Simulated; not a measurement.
## S on Mo(110): change of the work function

Aim: the work function of Mo(110) at several coverages of S (longbridge site), and the dipole that each adsorbate carries.

Method: plane-wave DFT, PBEsol, built-in PAW, in the first sound run; inputs show where later runs differ.

Most raw output is cut from this account.

## (1) Starting point

The cell holds 4 atoms: 4 Mo. Its edges and angles: a = 2.728 Å, b = 2.728 Å, c = 24.682 Å, α = 90.0°, β = 90.0°, γ = 70.5°. Vacuum lies along c.

## (2) The clean slab

The bare slab comes first, as the zero from which every change is counted. The two lowest layers are held at bulk places and the upper ones relax. The dipole correction removes the false field that a one-sided slab makes across the periodic vacuum, so each face gets a flat vacuum level of its own.

Contents of input.yaml:

```yaml
crystal:
  lattice:
    - [2.2273863607, -1.575, 0.0]
    - [2.2273863607, 1.575, 0.0]
    - [0.0, 0.0, 24.6821590822]
  atoms:
    - { symbol: Mo, position: [0.0, 0.0, 0.3646358477] }
    - { symbol: Mo, position: [0.5, 0.5, 0.4548786159] }
    - { symbol: Mo, position: [0.0, 0.0, 0.5451213841] }
    - { symbol: Mo, position: [0.5, 0.5, 0.6353641523] }
kpoints:
  mp_grid: { grid: [12, 12, 1] }
hamiltonian:
  xc: pbesol
scf:
  occupations: { method: fermi_dirac, width: 0.1 }
  convergence: { dr2_threshold: 1.0e-08 }
efield:
  axis: 3
  dipole_correction: true
  ramp_position: 0.97
  ramp_width: 0.06
relax:
  f_tol: 0.02
  max_steps: 60
  constraints: [{ sites: [0, 1] }]
output:
  write_potential: true
  write_density: true
  volumetric_format: npy
```

Run with:

```sh
$ dft run input.yaml --threads 4 --pin off --max-ram 6144MiB --backend cpu --events-out ev --progress --plain --runs-dir out
```

It took 31 s on 4 threads of Arm Neoverse V2, shared host; peak memory 0.58 GiB; 2 min of CPU time.

Relaxation path:

| step | energy less that of the first step (eV) | largest force component (eV/Å) |
| --- | --- | --- |
| 1 | 0.0000 | 0.8637 |
| 2 | -0.0340 | 0.7721 |
| 3 | -0.0593 | 0.0932 |
| 4 | -0.0584 | 0.1090 |
| 5 | -0.0602 | 0.0022 |

Relaxation step 4 was tried and not accepted.

Forces are held to the 4 operations that the run works with; a distortion that breaks them can't arise in this run.

The atoms that moved most (Å):

| atom | dx | dy | dz | length |
| --- | --- | --- | --- | --- |
| Mo4 | 0.000 | 0.000 | -0.147 | 0.147 |
| Mo3 | 0.000 | 0.000 | -0.021 | 0.021 |

The relaxed structure:

```cif
data_structure
_symmetry_space_group_name_H-M 'P 1'
_symmetry_Int_Tables_number 1
_cell_length_a 2.7280
_cell_length_b 2.7280
_cell_length_c 24.6822
_cell_angle_alpha 90.000
_cell_angle_beta 90.000
_cell_angle_gamma 70.529
_cell_volume 173.18
loop_
_atom_site_label
_atom_site_type_symbol
_atom_site_fract_x
_atom_site_fract_y
_atom_site_fract_z
_atom_site_occupancy
Mo1 Mo 0.00000 0.00000 0.36464 1
Mo2 Mo 0.50000 0.50000 0.45488 1
Mo3 Mo 0.00000 0.00000 0.54427 1
Mo4 Mo 0.50000 0.50000 0.62940 1
```

This step gave:

- energy at zero smearing: -19587.0850 eV
- work function, upper face: 4.682 eV
- work function, lower face: 4.824 eV
- dipole along the normal: 0.005520 e·Å
- step between the vacuum levels: -0.1424 eV

Running mean over 2.227 Å of the planar mean; the ramp of the sawtooth is left out. Electron's electrostatic potential energy less the Fermi level against z:

z (Å), electron's electrostatic potential energy less the Fermi level (eV) and a bar from the least value:
```
      3.5        4.8 ##############################
      4.0        4.8 ##############################
      4.5        4.8 ##############################
      5.0        4.8 ##############################
      5.5        4.8 ##############################
      6.0        4.7 ##############################
      6.5        4.4 #############################
      7.0        3.3 ############################
      7.5        0.0 ######################
      8.0       -5.9 #############
      8.5      -10.8 #####
      9.0      -12.3 ###
      9.5      -12.5 ###
     10.0      -12.6 ##
     10.5      -12.7 ##
     11.0      -12.8 ##
     11.5      -12.9 ##
     12.0      -13.1 ##
     12.5      -13.1 ##
     13.0      -13.0 ##
     13.5      -13.1 ##
     14.0      -13.8 #
     14.5      -14.2 
     15.0      -13.5 #
     15.5      -12.6 ##
     16.0      -11.0 #####
     16.5       -6.4 ############
     17.0       -0.4 ######################
     17.5        3.1 ###########################
     18.0        4.2 #############################
     18.5        4.5 ##############################
     19.0        4.6 ##############################
     19.5        4.7 ##############################
     20.0        4.7 ##############################
     20.5        4.7 ##############################
     21.0        4.7 ##############################
     21.5        4.7 ##############################
```

The relaxation took 5 steps and lowered the energy by 0.060 eV; the largest force on the free atoms ends at 0.0022 eV/Å.

The work function of the upper face is 4.68 eV.

## (3) The covered slab, k-mesh 6×6×1, coverage 0.25 ML

System of this step: Mo16S (S/Mo(110)). The cell holds 17 atoms: 16 Mo and 1 S. Its edges and angles: a = 5.456 Å, b = 5.456 Å, c = 26.752 Å, α = 90.0°, β = 90.0°, γ = 70.5°. Vacuum lies along c.

The clean slab as it ended is repeated in the plane and the adsorbate is set on one face; the cell's size fixes the coverage, and the k-mesh shrinks with it to keep the sampling density about even. Adsorbate and upper layers relax, since the dipole depends on the height.

Contents of input.yaml:

```yaml
crystal:
  lattice:
    - [4.4547727214, -3.15, 0.0]
    - [4.4547727214, 3.15, 0.0]
    - [0.0, 0.0, 26.7520369145]
  atoms:
    - { symbol: Mo, position: [0.0, 0.0, 0.3364229808] }
    - { symbol: Mo, position: [0.25, 0.25, 0.4196834206] }
    - { symbol: Mo, position: [0.0, 0.0, 0.5021591936] }
    - { symbol: Mo, position: [0.25, 0.25, 0.5807051095] }
    - { symbol: Mo, position: [0.0, 0.5, 0.3364229808] }
    - { symbol: Mo, position: [0.25, 0.75, 0.4196834206] }
    - { symbol: Mo, position: [0.0, 0.5, 0.5021591936] }
    - { symbol: Mo, position: [0.25, 0.75, 0.5807051095] }
    - { symbol: Mo, position: [0.5, 0.0, 0.3364229808] }
    - { symbol: Mo, position: [0.75, 0.25, 0.4196834206] }
    - { symbol: Mo, position: [0.5, 0.0, 0.5021591936] }
    - { symbol: Mo, position: [0.75, 0.25, 0.5807051095] }
    - { symbol: Mo, position: [0.5, 0.5, 0.3364229808] }
    - { symbol: Mo, position: [0.75, 0.75, 0.4196834206] }
    - { symbol: Mo, position: [0.5, 0.5, 0.5021591936] }
    - { symbol: Mo, position: [0.75, 0.75, 0.5807051095] }
    - { symbol: S, position: [0.0, 0.0, 0.6635770192] }
kpoints:
  mp_grid: { grid: [6, 6, 1] }
hamiltonian:
  xc: pbesol
scf:
  occupations: { method: fermi_dirac, width: 0.1 }
  convergence: { dr2_threshold: 1.0e-08 }
efield:
  axis: 3
  dipole_correction: true
  ramp_position: 0.97
  ramp_width: 0.06
relax:
  f_tol: 0.02
  max_steps: 60
  constraints: [{ sites: [0, 1, 4, 5, 8, 9, 12, 13] }]
output:
  bader: true
  dos: { projected: true, e_range: [-8, 4] }
  write_potential: true
  write_density: true
  volumetric_format: npy
  elf: true
```

The job ended after 4.7 min (4 threads; peak memory 2.9 GiB; 18 min of CPU time).

The steps of the relaxation:

| step | energy less that of the first step (eV) | largest force component (eV/Å) |
| --- | --- | --- |
| 1 | 0.0000 | 3.7391 |
| 2 | -0.8094 | 2.5800 |
| 3 | -1.1995 | 0.7702 |
| 4 | -1.2630 | 0.2583 |
| 5 | -1.2794 | 0.0345 |
| 6 | -1.2797 | 0.0113 |

The run keeps the 4 symmetry operations that it works with, so distortions that break them were not tested.

The atoms that moved most (Å):

| atom | dx | dy | dz | length |
| --- | --- | --- | --- | --- |
| S17 | 0.000 | 0.000 | -0.530 | 0.530 |
| Mo12 | 0.000 | 0.092 | 0.017 | 0.093 |
| Mo8 | 0.000 | -0.092 | 0.017 | 0.093 |
| Mo15 | 0.000 | 0.000 | -0.064 | 0.064 |
| Mo4 | -0.016 | 0.000 | 0.058 | 0.060 |
| Mo16 | 0.016 | 0.000 | 0.058 | 0.060 |
| Mo7 | 0.000 | 0.000 | 0.033 | 0.033 |
| Mo11 | 0.000 | 0.000 | 0.033 | 0.033 |

The relaxed structure:

```cif
data_structure
_symmetry_space_group_name_H-M 'P 1'
_symmetry_Int_Tables_number 1
_cell_length_a 5.4560
_cell_length_b 5.4560
_cell_length_c 26.7520
_cell_angle_alpha 90.000
_cell_angle_beta 90.000
_cell_angle_gamma 70.529
_cell_volume 750.80
loop_
_atom_site_label
_atom_site_type_symbol
_atom_site_fract_x
_atom_site_fract_y
_atom_site_fract_z
_atom_site_occupancy
Mo1 Mo 0.00000 0.00000 0.33642 1
Mo2 Mo 0.25000 0.25000 0.41968 1
Mo3 Mo 0.00000 0.00000 0.50175 1
Mo4 Mo 0.24826 0.24826 0.58287 1
Mo5 Mo 0.00000 0.50000 0.33642 1
Mo6 Mo 0.25000 0.75000 0.41968 1
Mo7 Mo 0.00000 0.50000 0.50338 1
Mo8 Mo 0.26456 0.73544 0.58135 1
Mo9 Mo 0.50000 0.00000 0.33642 1
Mo10 Mo 0.75000 0.25000 0.41968 1
Mo11 Mo 0.50000 0.00000 0.50338 1
Mo12 Mo 0.73544 0.26456 0.58135 1
Mo13 Mo 0.50000 0.50000 0.33642 1
Mo14 Mo 0.75000 0.75000 0.41968 1
Mo15 Mo 0.50000 0.50000 0.49978 1
Mo16 Mo 0.75174 0.75174 0.58287 1
S17 S 0.00000 0.00000 0.64376 1
```

Numbers from this step:

* energy at zero smearing: -79236.5985 eV
* work function, upper face: 4.825 eV
* work function, lower face: 4.784 eV
* dipole along the normal: -0.006445 e·Å
* step between the vacuum levels: 0.04155 eV

Running mean over 2.227 Å of the planar mean; the ramp of the sawtooth is left out. The electron's electrostatic potential energy less the Fermi level by z:

| z (Å) | electron's electrostatic potential energy less the Fermi level (eV) |
| --- | --- |
| 3.5 | 4.78 |
| 4.0 | 4.78 |
| 4.5 | 4.78 |
| 5.0 | 4.77 |
| 5.5 | 4.74 |
| 6.0 | 4.65 |
| 6.5 | 4.33 |
| 7.0 | 3.31 |
| 7.5 | -0.0405 |
| 8.0 | -5.90 |
| 8.5 | -10.7 |
| 9.0 | -12.3 |
| 9.5 | -12.6 |
| 10.0 | -12.6 |
| 10.5 | -12.7 |
| 11.0 | -12.8 |
| 11.5 | -12.9 |
| 12.0 | -13.1 |
| 12.5 | -13.1 |
| 13.0 | -13.0 |
| 13.5 | -13.0 |
| 14.0 | -13.4 |
| 14.5 | -13.7 |
| 15.0 | -13.4 |
| 15.5 | -13.0 |
| 16.0 | -12.2 |
| 16.5 | -8.62 |
| 17.0 | -3.02 |
| 17.5 | 0.821 |
| 18.0 | 2.53 |
| 18.5 | 3.72 |
| 19.0 | 4.52 |
| 19.5 | 4.76 |
| 20.0 | 4.81 |
| 20.5 | 4.82 |
| 21.0 | 4.82 |
| 21.5 | 4.83 |
| 22.0 | 4.83 |
| 22.5 | 4.83 |
| 23.0 | 4.83 |
| 23.5 | 4.83 |

The density of states has structure finer than the step of the table below, so its rows give means over 0.25 eV, whole bins alone (the curve runs from -8 to 1.47 eV). Peaks (eV: height): -3.760: 27.9, -3.190: 28.7, -2.950: 29.9, -2.800: 28.2, -2.710: 37.9, 0.900: 28.7, 1.260: 28.9.

Table of density of states by energy, zero at the Fermi level; means over each step:

| energy (eV) | density of states (states/eV a cell) |
| --- | --- |
| -7.00 | 0 |
| -6.75 | 0.490 |
| -6.50 | 0.942 |
| -6.25 | 1.04 |
| -6.00 | 1.19 |
| -5.75 | 1.60 |
| -5.50 | 4.54 |
| -5.25 | 8.29 |
| -5.00 | 15.9 |
| -4.75 | 18.5 |
| -4.50 | 19.7 |
| -4.25 | 17.8 |
| -4.00 | 16.2 |
| -3.75 | 24.4 |
| -3.50 | 17.2 |
| -3.25 | 22.3 |
| -3.00 | 25.0 |
| -2.75 | 26.2 |
| -2.50 | 18.8 |
| -2.25 | 20.5 |
| -2.00 | 21.0 |
| -1.75 | 23.0 |
| -1.50 | 22.3 |
| -1.25 | 18.8 |
| -1.00 | 13.7 |
| -0.75 | 12.7 |
| -0.50 | 12.6 |
| -0.25 | 11.4 |
| 0.00 | 12.3 |
| 0.25 | 17.0 |
| 0.50 | 20.4 |
| 0.75 | 22.2 |
| 1.00 | 23.3 |
| 1.25 | 24.8 |

Projected DOS per atom over height of the atomic layer and energy from the Fermi level. Layers: Mo4 Mo4 Mo4 Mo4 S from below.

Values in states/eV, 22 rows by 5 columns, each cell a mean:
```
1.40 1.53 1.43 1.50 0.24
1.38 1.28 1.32 1.44 0.23
1.44 0.94 0.91 1.22 0.22
1.12 0.57 0.51 0.90 0.18
1.19 0.48 0.40 0.78 0.15
1.13 0.51 0.49 0.96 0.24
1.79 0.85 0.79 1.39 0.39
1.60 1.14 1.19 1.38 0.45
1.36 1.15 1.23 1.23 0.58
1.43 1.27 1.12 1.28 0.63
1.20 1.74 1.78 1.11 0.77
0.92 1.27 1.34 1.10 0.57
1.30 1.38 1.14 1.01 0.60
0.61 1.55 1.44 0.76 1.24
0.41 1.22 1.39 0.95 2.67
0.14 0.48 0.68 0.73 1.68
0.05 0.15 0.19 0.23 0.44
0.02 0.10 0.11 0.04 0.05
0.02 0.09 0.09 0.03 0.02
0.00 0.01 0.01 0.00 0.00
0.00 0.00 0.00 0.00 0.00
0.00 0.00 0.00 0.00 0.00
```
Columns: height of the atomic layer (Å) from 9 to 17.2 (not evenly spaced); rows upwards: energy from the Fermi level (eV) from -7.96 to 1.45.

Electrostatic potential energy in the ca plane at fractional y = 0.000, with atoms of Mo and S within 0.2 Å of it. With pseudopotentials it is smooth inside the atoms' cores, unlike the true potential.

Ten even steps from '0' (-69 eV) to '9' (9 eV), each cell a mean:
```
20026999999730016899996444699999999999999999
53358999999863358999998656899999999999999999
87789999899987789999999888999999999999999999
98899998899998899999899999999999999999999999
87789999899987788999999999999999999999999999
53358999999863247999999999999999999999999999
20026999999730015899999999999999999999999999
10016999999720005899999999999999999999999999
31147999999841026899999999999999999999999999
75578999999976568999999999999999999999999999
88899998899998889999899999999999999999999999
88899998899998889999999999999999999999999999
75578999999875568999998777899999999999999999
31137999999741037999997544799999999999999999
10016999999720015899996454589999999999999999
```
Columns run along c (16.0 Å, from fractional 0.31 to 0.91 of the cell; values clipped at the 3rd and 97th percentile), rows up along a (5.5 Å). Atoms in or near the plane, at fractional coordinates: Mo at (0.34, 0.00), Mo at (0.50, 0.00), Mo at (0.34, 0.50), Mo at (0.50, 0.50), S at (0.64, 0.00).

Valence density in the ca plane at fractional y = 0.000, with atoms of Mo and S within 0.2 Å of it. It is the smooth field of the valence electrons, not physical close to the nuclei.

Values in e/Å³, 8 rows by 16 columns, each cell a mean:
```
4.1 1.6 0.3 0.3 2.2 3.6 0.3 0.3 0.9 0.8 0.1 0.0 0.0 0.0 0.0 0.0
0.6 0.4 0.3 0.3 0.4 0.5 0.3 0.3 0.4 0.2 0.0 0.0 0.0 0.0 0.0 0.0
1.1 0.5 0.3 0.3 0.6 1.0 0.3 0.3 0.1 0.0 0.0 0.0 0.0 0.0 0.0 0.0
5.1 2.1 0.3 0.3 2.6 4.7 0.4 0.2 0.1 0.0 0.0 0.0 0.0 0.0 0.0 0.0
4.1 1.6 0.3 0.3 2.0 3.7 0.4 0.3 0.1 0.0 0.0 0.0 0.0 0.0 0.0 0.0
0.6 0.4 0.3 0.3 0.4 0.6 0.3 0.3 0.2 0.1 0.0 0.0 0.0 0.0 0.0 0.0
1.1 0.5 0.3 0.3 0.7 1.0 0.3 0.3 0.6 0.4 0.0 0.0 0.0 0.0 0.0 0.0
5.1 2.1 0.3 0.3 2.9 4.5 0.4 0.3 0.8 0.8 0.1 0.0 0.0 0.0 0.0 0.0
```
Columns run along c (16.0 Å, from fractional 0.31 to 0.91 of the cell), rows up along a (5.5 Å). Atoms in or near the plane, at fractional coordinates: Mo at (0.34, 0.00), Mo at (0.50, 0.00), Mo at (0.34, 0.50), Mo at (0.50, 0.50), S at (0.64, 0.00).

ELF in the ca plane at fractional y = 0.000, with atoms of Mo and S within 0.2 Å of it. It is the smooth field of the valence electrons, not physical close to the nuclei.

Ten even steps from '0' (0.00) to '9' (0.91), each cell a mean:
```
76773343343377674233358526998621000000000000
57742443334246752333247889997420000000000000
33323433334323323433235788875210000000000000
33334433334433334433333555532100000000000000
34323433334323322433333222110000000000000000
57742443334246752333333210000000000000000000
76673343343367674243343310000000000000000000
85574343343376475244344310000000000000000000
77763343343257773333333210000000000000000000
35532433334224532333333221000000000000000000
33334433334433333433333344321000000000000000
33334433334433323433334677753100000000000000
35532433334235532333237889986310000000000000
77763343343267773333258757998520000000000000
85574344343375475233367304998631000000000000
```
Columns run along c (16.0 Å, from fractional 0.31 to 0.91 of the cell), rows up along a (5.5 Å). Atoms in or near the plane, at fractional coordinates: Mo at (0.34, 0.00), Mo at (0.50, 0.00), Mo at (0.34, 0.50), Mo at (0.50, 0.50), S at (0.64, 0.00).

The relaxation took 6 steps and lowered the energy by 1.3 eV; the largest force on the free atoms ends at 0.011 eV/Å.

By hand: a sheet of dipoles makes a step −p/(ε₀A) in the electron's potential. With e/ε₀ = 180.95 V·Å, p = -0.006445 e·Å and A = 28.07 Å², that is −180.95 × (-0.006445) / 28.07 = +0.042 eV, and the two vacuum levels of the run differ by +0.042 eV.

The covered face has 4.83 eV, +0.14 eV against the clean one; the bare back face has moved by -0.04 eV, a measure of how thin the slab is.

## (4) Adsorbate added, k-mesh 6×6×1, coverage 0.5 ML

System of this step: Mo8S (S/Mo(110)). The cell holds 18 atoms: 16 Mo and 2 S. Cell: a = 5.456 Å, b = 5.456 Å, c = 26.752 Å, α = 90.0°, β = 90.0°, γ = 70.5°. Vacuum lies along c.

Another coverage, to see how the dipoles act on each other as their distance changes.

input.yaml: that of step 3 with these lines changed.

```diff
@@ -23,2 +23,3 @@
     - { symbol: S, position: [0.0, 0.0, 0.6635770192] }
+    - { symbol: S, position: [0.5, 0.5, 0.6635770192] }
 kpoints:
@@ -45,2 +46 @@
   volumetric_format: npy
-  elf: true
```

It took 5.2 min on 4 threads; peak memory 2.9 GiB.

The steps of the relaxation:

| step | energy less that of the first step (eV) | largest force component (eV/Å) |
| --- | --- | --- |
| 1 | 0.0000 | 3.7637 |
| 2 | -2.0010 | 2.4396 |
| 3 | -2.6040 | 0.7537 |
| 4 | -2.5948 | 0.6185 |
| 5 | -2.6565 | 0.1555 |
| 6 | -2.6582 | 0.0271 |
| 7 | -2.6583 | 0.0006 |

Relaxation step 4 was tried and not accepted.

Forces are held to the 8 operations that the run works with; a distortion that breaks them can't arise in this run.

The atoms that moved most (Å):

| atom | dx | dy | dz | length |
| --- | --- | --- | --- | --- |
| S18 | 0.000 | 0.000 | -0.456 | 0.456 |
| S17 | 0.000 | 0.000 | -0.456 | 0.456 |
| Mo4 | 0.000 | 0.000 | 0.136 | 0.136 |
| Mo16 | 0.000 | 0.000 | 0.136 | 0.136 |
| Mo15 | 0.000 | 0.000 | -0.078 | 0.078 |
| Mo3 | 0.000 | 0.000 | -0.078 | 0.078 |
| Mo7 | 0.000 | 0.000 | 0.055 | 0.055 |
| Mo11 | 0.000 | 0.000 | 0.055 | 0.055 |

Final coordinates:

```xyz
18
Lattice="4.4548 -3.1500 0.0000 4.4548 3.1500 0.0000 0.0000 0.0000 26.7520" Properties=species:S:1:pos:R:3
Mo    0.0000    0.0000    9.0000
Mo    2.2274    0.0000   11.2274
Mo    0.0000    0.0000   13.3559
Mo    2.2274    0.0000   15.6706
Mo    2.2274    1.5750    9.0000
Mo    4.4548    1.5750   11.2274
Mo    2.2274    1.5750   13.4887
Mo    4.4548    1.5750   15.5484
Mo    2.2274   -1.5750    9.0000
Mo    4.4548   -1.5750   11.2274
Mo    2.2274   -1.5750   13.4887
Mo    4.4548   -1.5750   15.5484
Mo    4.4548    0.0000    9.0000
Mo    6.6822    0.0000   11.2274
Mo    4.4548    0.0000   13.3559
Mo    6.6822    0.0000   15.6706
S     0.0000    0.0000   17.2958
S     4.4548    0.0000   17.2958
```

Numbers from this step:

```
energy at zero smearing        : -80124.2181 eV
work function, upper face      : 4.955 eV
work function, lower face      : 4.747 eV
dipole along the normal        : -0.03225 e·Å
step between the vacuum levels : 0.2079 eV
```

The density of states has structure finer than the step of the table below, so its rows give means over 0.25 eV, whole bins alone (the curve runs from -8 to 1.68 eV). Peaks (eV: height): -3.340: 38.0, -3.160: 31.7, -2.800: 43.4, -2.050: 29.5, -1.590: 28.4, 1.350: 27.9, 1.500: 27.9.

Density of states against energy, zero at the Fermi level; means over each step:

energy (eV), density of states (states/eV a cell) and a bar:
```
    -7.00        0.0 
    -6.75        0.5 #
    -6.50        1.0 #
    -6.25        1.1 #
    -6.00        2.2 ###
    -5.75        4.7 ######
    -5.50       10.8 #############
    -5.25       10.4 #############
    -5.00       14.2 #################
    -4.75       15.7 ###################
    -4.50       21.4 ##########################
    -4.25       20.1 #########################
    -4.00       19.6 ########################
    -3.75       22.2 ###########################
    -3.50       17.3 #####################
    -3.25       24.4 ##############################
    -3.00       23.4 #############################
    -2.75       23.5 #############################
    -2.50       17.1 #####################
    -2.25       23.4 #############################
    -2.00       22.8 ############################
    -1.75       22.9 ############################
    -1.50       22.5 ############################
    -1.25       18.4 #######################
    -1.00       13.1 ################
    -0.75       14.6 ##################
    -0.50       12.3 ###############
    -0.25        9.9 ############
     0.00       11.4 ##############
     0.25       16.9 #####################
     0.50       19.5 ########################
     0.75       21.3 ##########################
     1.00       22.5 ############################
     1.25       24.3 ##############################
     1.50       23.4 #############################
```

Projected DOS per atom over height of the atomic layer and energy from the Fermi level. Layers: Mo4 Mo4 Mo4 Mo4 S2 from below.

Ten even steps from '0' (0.00 states/eV) to '9' (1.81 states/eV), each cell a mean:
```
89681
77781
75661
73340
52220
73351
83341
96672
76775
76552
89953
47764
77654
38746
27644
02358
01148
00001
00000
00000
00000
00000
```
Columns: height of the atomic layer (Å) from 9 to 17.3 (not evenly spaced); rows upwards: energy from the Fermi level (eV) from -7.96 to 1.65.

The relaxation took 7 steps and lowered the energy by 2.7 eV; the largest force on the free atoms ends at 6.3e-4 eV/Å.

The covered face has 4.96 eV, +0.27 eV against the clean one; the bare back face has moved by -0.08 eV, a measure of how thin the slab is.

[end of part 1 of 2]

[Logs are printed without paths, hosts, clocks, repeated set-up lines and the standing remarks that a program may print on its own settings, such as how far it seeks lower states.]

[Hosts, paths, dates, database ids (printed as entryN), source tags and the programs' standing remarks are cut or masked in the printed files.]

[Maps of the electrostatic potential energy from the program leave out the sawtooth potential of an applied field or a dipole correction, so their vacuum need not be flat; planar profiles and work functions include it.]
